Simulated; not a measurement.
# A BaO/NaCl heterostructure: alignment and tunnelling, part 3 of 3

Is the second crystal in BaO/NaCl a barrier for electrons, for holes, or both? The lead is BaO rock salt(001) and the layer set into it NaCl rock salt(001), on a common net of side 3.96 Å (+0.0 % and -1.6 % against typed lattice constants near PBE's). Layer spacings come from each crystal relaxed along the normal on that net, and the joins take the mean spacing. The first steps treat the bulk crystals alone. PBEsol has lattice constants of its own, so the true strain differs.

PBEsol DFT, plane waves, PAW files (the session's first sound run).

So far. Step 10 (Transmission through the layer, stack BaO 7 / NaCl 5 …): At the listed wavevectors the lead's channels close after +0.11 eV and open again at +1.93 eV (grid energies). At +2.13 eV, 0.2 eV over the upper of these grid energies, the mean transmission is 9.2e-11, and at -0.09 eV it is 3.8e-9. In the worse lead the potential repeats within 2.4 meV, which the program lets pass. Step 12 (Band offsets): The valence offset is -3.42 eV.

### Step 14. Relaxing the interfaces (continued)

The steps of the relaxation:

| step | energy less that of the first step (eV) | largest force component (eV/Å) |
| --- | --- | --- |
| 1 | 0.0000 | 1.7930 |
| 2 | -0.2380 | 1.4445 |
| 3 | -0.4581 | 0.1389 |
| 4 | -0.4658 | 0.0274 |
| 5 | -0.4658 | 0.0274 |

Forces are held to the 16 operations that the run works with; a distortion that breaks them can't arise in this run.

The atoms that moved most (Å):

| atom | dx | dy | dz | length |
| --- | --- | --- | --- | --- |
| Cl23 | 0.000 | 0.000 | -0.183 | 0.183 |
| Cl15 | 0.000 | 0.000 | 0.183 | 0.183 |
| Na16 | 0.000 | 0.000 | -0.136 | 0.136 |
| Na24 | 0.000 | 0.000 | 0.136 | 0.136 |
| Na18 | 0.000 | 0.000 | 0.092 | 0.092 |
| Na22 | 0.000 | 0.000 | -0.092 | 0.092 |
| Ba2 | 0.000 | 0.000 | 0.081 | 0.081 |
| Ba14 | 0.000 | 0.000 | -0.081 | 0.081 |

This step gave:

```
free energy  : -57683.5354 eV
Fermi energy : 6.207 eV
```

The largest force component on a free atom ends at 0.027 eV/Å.

### Step 15. T(E) with relaxed joins, stack BaO 7 / NaCl 5, barrier thickness 13.96 Å

This step: PBEsol DFT, plane waves, PAW files; ballistic transmission by layer matching, the first crystal as both leads.

T(E) again on the relaxed positions.

input.yaml

```yaml
crystal:
  lattice:
    - [3.96, 0.0, 0.0]
    - [0.0, 3.96, 0.0]
    - [0.0, 0.0, 32.9621923523]
  atoms:
    - { symbol: O, position: [0.0, 0.0, 0.0021622921] }
    - { symbol: Ba, position: [0.5, 0.5, 0.002451252] }
    - { symbol: O, position: [0.5, 0.5, 0.0821381563] }
    - { symbol: Ba, position: [0.0, 0.0, 0.0821381563] }
    - { symbol: O, position: [0.0, 0.0, 0.1642763125] }
    - { symbol: Ba, position: [0.5, 0.5, 0.1642763125] }
    - { symbol: O, position: [0.5, 0.5, 0.2464144688] }
    - { symbol: Ba, position: [0.0, 0.0, 0.2464144688] }
    - { symbol: O, position: [0.0, 0.0, 0.3285526251] }
    - { symbol: Ba, position: [0.5, 0.5, 0.3285526251] }
    - { symbol: O, position: [0.5, 0.5, 0.4106907814] }
    - { symbol: Ba, position: [0.0, 0.0, 0.4106907814] }
    - { symbol: O, position: [0.0, 0.0, 0.4906666456] }
    - { symbol: Ba, position: [0.5, 0.5, 0.4903776857] }
    - { symbol: Cl, position: [0.5, 0.5, 0.5819650718] }
    - { symbol: Na, position: [0.0, 0.0, 0.5722740823] }
    - { symbol: Cl, position: [0.0, 0.0, 0.6616161515] }
    - { symbol: Na, position: [0.5, 0.5, 0.6641915717] }
    - { symbol: Cl, position: [0.5, 0.5, 0.7464144688] }
    - { symbol: Na, position: [0.0, 0.0, 0.7464144688] }
    - { symbol: Cl, position: [0.0, 0.0, 0.8312127861] }
    - { symbol: Na, position: [0.5, 0.5, 0.8286373659] }
    - { symbol: Cl, position: [0.5, 0.5, 0.9108638658] }
    - { symbol: Na, position: [0.0, 0.0, 0.9205548553] }
kpoints:
  mp_grid: { grid: [6, 6, 1] }
scf:
  occupations: { method: fixed }
  max_iter: 120
hamiltonian:
  xc: pbesol
output:
  eigenvalues: true
  dos: null
  transmission:
    leads: [[6, 8]]
    kpoints: [[0.0, 0.0]]
    e_range: [-1.5, 3.7]
    de: 0.07
  write_potential: true
  write_density: true
  volumetric_format: npy
checkpoint:
  write: relaxed.run
  compress: false
  write_wavefunctions: false
```

The run is started by

```sh
> dft run input.yaml --threads 8 --pin off --max-ram 20480MiB --backend cpu --events-out ev --progress --plain --runs-dir out
```

It took 3.8 s on 8 threads of AMD EPYC 9R45, shared host; peak memory 2.9 GiB.

Numbers from this step:

```
Fermi energy                     : 6.208 eV
gap on the k-mesh                : 1.910 eV
potential step in the lower lead : 11.7 meV
```

One spin. Transmission, mean over the listed wavevectors against energy, zero at the highest filled level on the SCF mesh:

| energy (eV) | transmission, mean over the listed wavevectors |
| --- | --- |
| -1.50 | 0 |
| -1.29 | 6.1e-4 |
| -1.15 | 5.0e-4 |
| -0.94 | 3.0e-4 |
| -0.80 | 2.1e-4 |
| -0.59 | 1.2e-4 |
| -0.45 | 7.1e-5 |
| -0.24 | 6.6e-7 |
| -0.10 | 1.3e-7 |
| -0.03 | 5.8e-8 |
| 0.11 | 4.1e-9 |
| 0.32 | 0 |
| 0.46 | 0 |
| 0.67 | 0 |
| 0.81 | 0 |
| 1.02 | 0 |
| 1.16 | 0 |
| 1.37 | 0 |
| 1.51 | 0 |
| 1.72 | 0 |
| 1.86 | 9.3e-15 |
| 2.07 | 3.5e-13 |
| 2.28 | 9.8e-13 |
| 2.42 | 1.9e-12 |
| 2.63 | 5.0e-12 |
| 2.77 | 9.8e-12 |
| 2.98 | 2.7e-11 |
| 3.12 | 5.5e-11 |
| 3.33 | 1.6e-10 |
| 3.47 | 0.172 |
| 3.68 | 0.374 |

At the listed wavevectors the lead's channels close after +0.11 eV and open again at +1.86 eV (grid energies). At +2.06 eV, 0.2 eV over the upper of these grid energies, the mean transmission is 3.4e-13, and at -0.09 eV it is 1.2e-7. In the worse lead the potential repeats within 12 meV, which the program lets pass.

### Step 16. Band offsets on the relaxed joins

This step: Band offsets by the line-up of averaged potentials, PBEsol DFT, plane waves, PAW files.

The spacings at the joins set the interface dipole, so the alignment is repeated on the relaxed stack.

align.yaml

```yaml
offset:
  left: { bulk: { run: BaO.run }, window: [6.115, 11.53], period: 2.7075 }
  right: { bulk: { run: NaCl.run }, window: [22.953, 27.607], period: 2.802 }
  interface: { run: relaxed.run, axis: 3 }
```

The run is started by

```sh
> dft align-bands align.yaml -- --threads 8 --pin off
```

It took 0.05 s on 8 threads.

Numbers from this step:

- valence-band offset: -2.138 eV
- conduction-band offset: 1.153 eV
- line-up of the mean potentials: 2.541 eV
- climb of the potential across the left window: -0.004460 eV
- climb of the potential across the right window: 0.2812 eV

The valence offset is -2.14 eV. The program warns that the averaged potential varies by up to 0.35 eV inside a window, over its limit of 0.03 eV, so these middles are not quite bulk-like. By hand: the valence edge lies +3.779 eV from the mean potential in the first crystal and -0.900 eV in the second, and the means differ by +2.541 eV across the join, so the offset is (-0.900) − (+3.779) + (+2.541) = -2.138 eV.

### Step 17. Outcome

```json
{
 "valence-band offset (barrier less lead)": "-3.42 eV",
 "conduction-band offset (barrier less lead)": "-0.126 eV",
 "valence-band offset, relaxed joins": "-2.14 eV",
 "conduction-band offset, relaxed joins": "1.15 eV"
}
```

On joins as laid the valence offset is -3.42 eV and the conduction offset -0.13 eV. The gaps are staggered (type II): the layer blocks holes and collects electrons. Relaxing the joins moves the cell's gap from 1.97 to 1.91 eV. The offsets join the lowest edges, whatever their valley, so carriers of one wavevector can meet a higher barrier. On relaxed joins the offsets are -2.14 and +1.15 eV, which changes the type of alignment. A semilocal functional narrows gaps, and that error enters the offsets. The transmission is the mean over the listed wavevectors alone, without spin-orbit coupling.

[Logs are printed without paths, hosts, clocks, repeated set-up lines and the standing remarks that a program may print on its own settings, such as how far it seeks lower states.]

[Hosts, paths, dates, database ids (printed as entryN), source tags and the programs' standing remarks are cut or masked in the printed files.]
